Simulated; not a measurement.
Entries from a set of simulations; values are calculated unless marked as measured.

```xyz
4
Lattice="2.780 0.000 0.000 -1.390 2.407 0.000 0.000 0.000 37.102" Properties=species:S:1:pos:R:3 subject="Au-Ir-Ir-Au stack of (111) layers: Migdal–Eliashberg transition temperature" method="DFT PBE, scalar-relativistic, plane waves, PAW; PAW set soft_1" program="unnamed code" settings_of_one_run="cutoff 420 eV, 12×12×1 k-mesh, Methfessel-Paxton occupations, smearing width 0.2 eV, 18×18×1 scattering mesh, 3×3×1 q-mesh, PAW set soft 1" cost="9 runs, 55 min in all on 4 threads of Arm Neoverse V1, shared host (the runs of this entry)" notes="In doubt: the program doubts the meshes or the phonons of the coupling sums (in some of the runs), which bears on λ, Tc and transport values. Values taken over the cell’s volume include its vacuum. The program’s warnings: symmetry narrowed by fft grid. The resistivity is not converged: the component that moves most changes by 15 % between the two finest meshes at 300 K. No spin–orbit coupling, which matters for Au and Ir. The structure is a hand-built model. By the run’s own test λ is not converged in the fine mesh: it moves by 124 % between the two finest. The run’s transport test calls it not converged in the mesh; ρ(300 K) moves by 15 % in the component that moves most. μ* is a typed number, phonons are harmonic, and spin fluctuations are left out; at μ* = 0.13 McMillan’s formula turns 1 % in λ into about 7.5 % in Tc." meshes="q 3×3×1, k 12×12×1, scattering 18×18×1" coupling_constant_lambda="0.405" log_mean_phonon_energy_omega_log="12.9 meV" allen_dynes_tc_at_mu_star_0p1="0.69 K" allen_dynes_tc_at_mu_star_0p13="0.307 K" anisotropic_eliashberg_tc_at_mu_star_0p1="0.817 K" anisotropic_eliashberg_tc_at_mu_star_0p13="0.416 K"
Au    0.000    0.000    5.330
Ir    0.000    1.605    7.772
Ir    1.390    0.802    9.879
Au    0.000    0.000   12.321
```

[Logs are printed without paths, hosts, clocks, repeated set-up lines and the standing remarks that a program may print on its own settings, such as how far it seeks lower states.]

[Hosts, paths, dates, database ids (printed as entryN), source tags and the programs' standing remarks are cut or masked in the printed files.]
